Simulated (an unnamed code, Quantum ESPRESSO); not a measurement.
# honeycomb InP, 1 layer in a field-effect set-up, part 2 of 8

How rigid are the bands of honeycomb InP, 1 layer under field-effect doping?

Quantum ESPRESSO 7.5; plane-wave DFT, LDA, GBRV ultrasoft pseudopotentials; geometry by the unnamed code with PAW datasets.

So far: The structure; Geometry from the unnamed code.

## 3. SCF with pw.x: neutral sheet, no gate

The neutral sheet is the reference for densities and bands.

Level of this step: plane-wave DFT, LDA, GBRV ultrasoft pseudopotentials (Quantum ESPRESSO 7.5).

g0.in

```
&control
  prefix = 'g0'
  outdir = './out'
  pseudo_dir = './pseudo'
  calculation = 'scf'
  tprnfor = .true.
  tefield = .true.
  dipfield = .true.
/
&system
  ibrav = 0
  nat = 2
  ntyp = 2
  ecutwfc = 40
  ecutrho = 200
  occupations = 'smearing'
  smearing = 'fd'
  degauss = 0.004
  edir = 3
  emaxpos = 0.245778
  eopreg = 0.01
  eamp = 0.0
  nbnd = 15
/
&electrons
  conv_thr = 1e-07
  mixing_beta = 0.4
  electron_maxstep = 120
  mixing_mode = 'local-TF'
/
ATOMIC_SPECIES
  P   30.9738  p_lda_v1.5.uspp.F.UPF
  In  114.8180  in_lda_v1.4.uspp.F.UPF
CELL_PARAMETERS angstrom
  4.22035101947101 0.00000000000000 -0.00000000000000
  -2.11017550973551 3.65493119574945 -0.00000000000000
  -0.00000000000000 -0.00000000000000 22.50000000000000
ATOMIC_POSITIONS crystal
  P   0.666666666667 0.333333333333 0.488950774493
  In  0.333333333333 0.666666666667 0.511049225507
K_POINTS automatic
  12 12 1 0 0 0
```

The run is started by

```bash
$ OMP_NUM_THREADS=1 mpirun -n 4 pw.x -nk 4 -in g0.in > g0.out
```

The log of the run:

```text
Program PWSCF v.7.5 starts
[citation notice left out]

     Parallel version (MPI & OpenMP), running on       4 processor cores
     Number of MPI processes:                 4
     Threads/MPI process:                     1

     MPI processes distributed on     1 nodes
[...]
Current dimensions of program PWSCF are:
     Max number of different atomic species (ntypx) = 10
     Max number of k-points (npk) =  40000
     Max angular momentum in pseudopotentials (lmaxx) =  4
     Presently no symmetry can be used with electric field

     K-points division:     npool     =       4
     Subspace diagonalization in iterative solution of the eigenvalue problem:
     a serial algorithm will be used

     G-vector sticks info
     --------------------
     sticks:   dense  smooth     PW     G-vecs:    dense   smooth      PW
     Sum         871     703    223               111677    79881   14119

     Using Slab Decomposition

     bravais-lattice index     =            0
     lattice parameter (alat)  =       7.9753  a.u.
     unit-cell volume          =    2342.1079 (a.u.)^3
     number of atoms/cell      =            2
     number of atomic types    =            2
     number of electrons       =        18.00
     number of Kohn-Sham states=           15
     kinetic-energy cutoff     =      40.0000  Ry
     charge density cutoff     =     200.0000  Ry
     scf convergence threshold =      1.0E-07
     mixing beta               =       0.4000
     number of iterations used =            8  local-TF  mixing
     Exchange-correlation=  SLA  PZ   NOGX NOGC
                           (   1   1   0   0   0   0   0)

     celldm(1)=   7.975308  celldm(2)=   0.000000  celldm(3)=   0.000000
     celldm(4)=   0.000000  celldm(5)=   0.000000  celldm(6)=   0.000000

     crystal axes: (cart. coord. in units of alat)
               a(1) = (   1.000000   0.000000  -0.000000 )
               a(2) = (  -0.500000   0.866025  -0.000000 )
               a(3) = (  -0.000000  -0.000000   5.331310 )

     reciprocal axes: (cart. coord. in units 2 pi/alat)
               b(1) = (  1.000000  0.577350  0.000000 )
               b(2) = (  0.000000  1.154701  0.000000 )
               b(3) = (  0.000000  0.000000  0.187571 )

     PseudoPot. # 1 for P  read from file:
     ./pseudo/p_lda_v1.5.uspp.F.UPF
     Pseudo is Ultrasoft + core correction, Zval =  5.0
     Generated by new atomic code, or converted to UPF format
     Using radial grid of  903 points,  6 beta functions with:
                l(1) =   0
                l(2) =   0
                l(3) =   1
                l(4) =   1
                l(5) =   2
                l(6) =   2
     Q(r) pseudized with  8 coefficients,  rinner =    1.300   1.300   1.300
                                                       1.300   1.300

     PseudoPot. # 2 for In read from file:
     ./pseudo/in_lda_v1.4.uspp.F.UPF
     Pseudo is Ultrasoft + core correction, Zval = 13.0
     Generated by new atomic code, or converted to UPF format
     Using radial grid of  889 points,  6 beta functions with:
                l(1) =   0
                l(2) =   0
                l(3) =   1
                l(4) =   1
                l(5) =   2
                l(6) =   2
     Q(r) pseudized with  6 coefficients,  rinner =    1.400   1.400   1.400
                                                       1.400   1.400

     atomic species   valence    mass     pseudopotential
     P                 5.00    30.97380     P ( 1.00)
     In               13.00   114.81800     In( 1.00)

     No symmetry found

   Cartesian axes

     site n.     atom                  positions (alat units)
         1        P      tau(   1) = (   0.5000000   0.2886751   2.6067482  )
         2        In     tau(   2) = (  -0.0000000   0.5773503   2.7245619  )

     number of k points=    74  Fermi-Dirac smearing, width (Ry)=  0.0040
                       cart. coord. in units 2pi/alat
        k(    1) = (   0.0000000   0.0000000   0.0000000), wk =   0.0138889
        k(    2) = (   0.0000000   0.0962250   0.0000000), wk =   0.0277778
        k(    3) = (   0.0000000   0.1924501   0.0000000), wk =   0.0277778
        k(    4) = (   0.0000000   0.2886751   0.0000000), wk =   0.0277778
        k(    5) = (   0.0000000   0.3849002   0.0000000), wk =   0.0277778
        k(    6) = (   0.0000000   0.4811252   0.0000000), wk =   0.0277778
        k(    7) = (   0.0000000  -0.5773503   0.0000000), wk =   0.0138889
        k(    8) = (   0.0833333   0.0481125   0.0000000), wk =   0.0277778
        k(    9) = (   0.0833333   0.1443376   0.0000000), wk =   0.0277778
        k(   10) = (   0.0833333   0.2405626   0.0000000), wk =   0.0277778
[...]
k(   74) = (  -0.5000000  -0.8660254   0.0000000), wk =   0.0138889

     Dense  grid:   111677 G-vectors     FFT dimensions: (  36,  36, 192)

     Smooth grid:    79881 G-vectors     FFT dimensions: (  36,  36, 180)

     Initial potential from superposition of free atoms

     starting charge      16.4999, renormalised to      18.0000

     negative rho (up, down):  5.049E-04 0.000E+00

     Adding external electric field

     Computed dipole along edir(3) :
        Dipole                0.4270 Ry au,          1.0853 Debye
        Dipole field          0.0023 Ry au,

        Potential amp.       -0.1929 Ry
        Total length         42.0936 bohr

     Starting wfcs are   13 randomized atomic wfcs +    2 random wfcs

     Self-consistent Calculation

     iteration #  1     ecut=    40.00 Ry     beta= 0.40
     Davidson diagonalization with overlap
     ethr =  1.00E-02,  avg # of iterations = 10.4

     negative rho (up, down):  1.486E-02 0.000E+00

     Adding external electric field

     Computed dipole along edir(3) :
        Dipole                0.4694 Ry au,          1.1930 Debye
        Dipole field          0.0025 Ry au,

        Potential amp.       -0.2120 Ry
        Total length         42.0936 bohr

     total energy              =    -148.86823115 Ry
     estimated scf accuracy    <       2.63204192 Ry

     iteration #  2     ecut=    40.00 Ry     beta= 0.40
[...]
negative rho (up, down):  4.761E-02 0.000E+00

[...]
Dipole                0.5148 Ry au,          1.3085 Debye
[...]
total energy              =    -148.61936989 Ry
     estimated scf accuracy    <       0.00563599 Ry

     iteration #  9     ecut=    40.00 Ry     beta= 0.40
[...]
negative rho (up, down):  2.044E-02 0.000E+00

[...]
Dipole                0.4223 Ry au,          1.0733 Debye
[...]
total energy              =    -148.61915721 Ry
     estimated scf accuracy    <       0.00223284 Ry

     iteration # 10     ecut=    40.00 Ry     beta= 0.40
[...]
negative rho (up, down):  1.102E-02 0.000E+00

[...]
Dipole                0.2531 Ry au,          0.6432 Debye
[...]
total energy              =    -148.61808094 Ry
     estimated scf accuracy    <       0.00137308 Ry

     iteration # 11     ecut=    40.00 Ry     beta= 0.40
[...]
c_bands:  1 eigenvalues not converged
     c_bands:  1 eigenvalues not converged
     c_bands:  1 eigenvalues not converged
     c_bands:  1 eigenvalues not converged
[...]
negative rho (up, down):  9.113E-03 0.000E+00

[...]
Dipole                0.2648 Ry au,          0.6730 Debye
[...]
total energy              =    -148.61809228 Ry
     estimated scf accuracy    <       0.00037640 Ry

     iteration # 12     ecut=    40.00 Ry     beta= 0.40
[...]
negative rho (up, down):  6.103E-03 0.000E+00

[...]
Dipole                0.2376 Ry au,          0.6040 Debye
[...]
total energy              =    -148.61803391 Ry
     estimated scf accuracy    <       0.00061739 Ry

     iteration # 13     ecut=    40.00 Ry     beta= 0.40
[...]
negative rho (up, down):  4.266E-03 0.000E+00

[...]
Dipole                0.1881 Ry au,          0.4781 Debye
[...]
total energy              =    -148.61780244 Ry
     estimated scf accuracy    <       0.00040246 Ry

     iteration # 14     ecut=    40.00 Ry     beta= 0.40
[...]
negative rho (up, down):  7.738E-04 0.000E+00

[...]
Dipole                0.1040 Ry au,          0.2644 Debye
[...]
total energy              =    -148.61775154 Ry
     estimated scf accuracy    <       0.00003778 Ry

     iteration # 15     ecut=    40.00 Ry     beta= 0.40
[...]
c_bands:  1 eigenvalues not converged
     c_bands:  1 eigenvalues not converged
[...]
negative rho (up, down):  8.152E-04 0.000E+00

[...]
Dipole                0.1435 Ry au,          0.3648 Debye
[...]
total energy              =    -148.61777304 Ry
     estimated scf accuracy    <       0.00006418 Ry

     iteration # 16     ecut=    40.00 Ry     beta= 0.40
[...]
negative rho (up, down):  6.361E-04 0.000E+00

[...]
Dipole                0.1446 Ry au,          0.3675 Debye
[...]
total energy              =    -148.61778314 Ry
     estimated scf accuracy    <       0.00000173 Ry

     iteration # 17     ecut=    40.00 Ry     beta= 0.40
[...]
negative rho (up, down):  3.457E-04 0.000E+00

[...]
Dipole                0.1446 Ry au,          0.3676 Debye
[...]
total energy              =    -148.61778419 Ry
     estimated scf accuracy    <       0.00000055 Ry

     iteration # 18     ecut=    40.00 Ry     beta= 0.40
[...]
negative rho (up, down):  3.300E-04 0.000E+00

[...]
Dipole                0.1447 Ry au,          0.3678 Debye
[...]
total energy              =    -148.61778428 Ry
     estimated scf accuracy    <       0.00000012 Ry

     iteration # 19     ecut=    40.00 Ry     beta= 0.40
[...]
negative rho (up, down):  3.036E-04 0.000E+00

[...]
Dipole                0.1450 Ry au,          0.3686 Debye
[...]
End of self-consistent calculation

          k = 0.0000 0.0000 0.0000 (  9877 PWs)   bands (ev):

   -17.5078 -17.3972 -17.3972 -17.2861 -17.2861 -13.5712  -5.4851  -3.6945
    -3.6945  -2.6119   0.1082   1.3276   1.3651   1.3652   1.5674

          k = 0.0000 0.0962 0.0000 (  9914 PWs)   bands (ev):

   -17.5065 -17.3979 -17.3933 -17.2876 -17.2854 -13.5122  -5.5111  -4.3278
    -3.8144  -2.0056   0.1677   1.2318   1.4040   1.6499   2.0929

          k = 0.0000 0.1925 0.0000 (  9974 PWs)   bands (ev):

   -17.5051 -17.3974 -17.3826 -17.2917 -17.2829 -13.3386  -5.9477  -4.8041
    -4.1067  -1.3573   0.2058   1.2419   1.6234   1.8870   2.1256

          k = 0.0000 0.2887 0.0000 (  9992 PWs)   bands (ev):

   -17.5082 -17.3920 -17.3695 -17.2970 -17.2779 -13.0644  -6.8819  -4.6528
    -4.4473  -1.1562  -0.0093   1.6284   2.0291   2.2007   2.4572

          k = 0.0000 0.3849 0.0000 ( 10010 PWs)   bands (ev):

   -17.5160 -17.3831 -17.3585 -17.3015 -17.2704 -12.7261  -7.7923  -4.7423
    -4.3251  -1.2672  -0.3679   1.9206   2.6092   2.7269   3.2494

          k = 0.0000 0.4811 0.0000 ( 10006 PWs)   bands (ev):

   -17.5235 -17.3756 -17.3521 -17.3041 -17.2632 -12.4089  -8.4738  -4.9375
    -3.9923  -1.4710  -0.7016   2.3374   3.2879   3.3682   3.6871

[...]
the Fermi energy is    -3.0007 ev

!    total energy              =    -148.61778430 Ry
     estimated scf accuracy    <       0.00000004 Ry
     smearing contrib. (-TS)   =      -0.00000083 Ry
     internal energy E=F+TS    =    -148.61778348 Ry

     The total energy is F=E-TS. E is the sum of the following terms:
     one-electron contribution =    -486.02998905 Ry
     hartree contribution      =     248.37939313 Ry
     xc contribution           =     -42.97839229 Ry
     ewald contribution        =     132.01109193 Ry
     electric field correction =       0.00011281 Ry

     convergence has been achieved in  19 iterations

     negative rho (up, down):  3.036E-04 0.000E+00

     Forces acting on atoms (cartesian axes, Ry/au):

     atom    1 type  1   force =     0.00000053    0.00000069    0.00687787
     atom    2 type  2   force =    -0.00000053   -0.00000069   -0.00687787

     Total force =     0.009727     Total SCF correction =     0.000262

[...]
=------------------------------------------------------------------------------=
   JOB DONE.
=------------------------------------------------------------------------------=
[key lines of the parts left out:]
Dipole field          0.0008 Ry au,
```

Hardware: 4 MPI ranks of Arm Neoverse V2, shared host.

This step gave:

- free energy: -2022.0480 eV
- Fermi energy: -3.001 eV
- dipole along the normal: 0.07674 e·Å
- valence top, on the run's zero: -3.468 eV
- conduction bottom, on the run's zero: -2.612 eV
- gap by band count: 0.8563 eV

The run needed 19 iterations to bring the estimated error under 1e-07 Ry.

## 4. Density by pp.x

The density shows how far the electrons spill into the vacuum.

g0.rho.in

```
&inputpp
  prefix = 'g0'
  outdir = './out'
  filplot = 'g0.rho.dat'
  plot_num = 0
/
```

The run is started by

```bash
$ OMP_NUM_THREADS=1 mpirun -n 4 pp.x -in g0.rho.in > g0.rho.out
```

The log of the run:

```text
[banner, memory and clock lines left out]
Program POST-PROC v.7.5 starts

          URL

     ./out/g0.save/

     IMPORTANT: XC functional enforced from input :
     Exchange-correlation= PZ
                           (   1   1   0   0   0   0   0)
     Any further DFT definition will be discarded
     Please, verify this is what you really want

     negative rho (up, down):  3.036E-04 0.000E+00

     Adding external electric field

     Computed dipole along edir(3) :
        Dipole                0.1450 Ry au,          0.3686 Debye
        Dipole field          0.0008 Ry au,

        Potential amp.       -0.0655 Ry
        Total length         42.0936 bohr

     Calling punch_plot, plot_num =   0
     Writing data to file  g0.rho.dat
     Message from routine chdens:
     namelist plot not found or invalid, exiting
```

Read from the output:

```
electrons by integration : 18.00 e
```

Mean over planes. Table of valence density, planar mean by z:

```
z (Å)  valence density, planar mean (e/Å³)
    7                               2.2e-5
    8                               3.9e-4
    9                              0.00637
   10                               0.0891
   11                                0.540
   12                                0.424
   13                               0.0250
   14                              0.00198
   15                               1.4e-4
   16                               1.0e-5
```

Valence density in the ca plane at fractional y = 0.333, with atoms of P within 0.2 Å of it. It is the smooth field of the valence electrons, not physical close to the nuclei.

Ten steps, logarithmic in the rise over the least value, from '0' (0.00 × 1e-1 e/Å³) to '9' (9.10 × 1e-1 e/Å³), each cell a mean:
```
00000000000000001246788765321000000000000000
00000000000000002357899875421000000000000000
00000000000000012468988986421000000000000000
00000000000000012468899886421000000000000000
00000000000000012468988986421000000000000000
00000000000000001357899875421000000000000000
00000000000000001245677765321000000000000000
00000000000000001124566665321000000000000000
00000000000000000123456665321000000000000000
00000000000000000123466665321000000000000000
00000000000000001134567665321000000000000000
```
Columns run along c (16.0 Å, from fractional 0.14 to 0.86 of the cell), rows up along a (4.2 Å). Atoms in or near the plane, at fractional coordinates: P at (0.49, 0.67).

## 5. Potential by pp.x

The neutral sheet's potential is written as the reference.

g0.pot.in

```
&inputpp
  prefix = 'g0'
  outdir = './out'
  filplot = 'g0.pot.dat'
  plot_num = 11
/
```

The run is started by

```bash
$ OMP_NUM_THREADS=1 mpirun -n 4 pp.x -in g0.pot.in > g0.pot.out
```

(Continued in part 3 of 8.)

[Logs are printed without paths, hosts, clocks, repeated set-up lines and the standing remarks that a program may print on its own settings, such as how far it seeks lower states.]

[Hosts, paths, dates, database ids (printed as entryN), source tags and the programs' standing remarks are cut or masked in the printed files.]

[Maps of the electrostatic potential energy from the unnamed code leave out the sawtooth potential of an applied field or a dipole correction, so their vacuum need not be flat; planar profiles and work functions include it.]
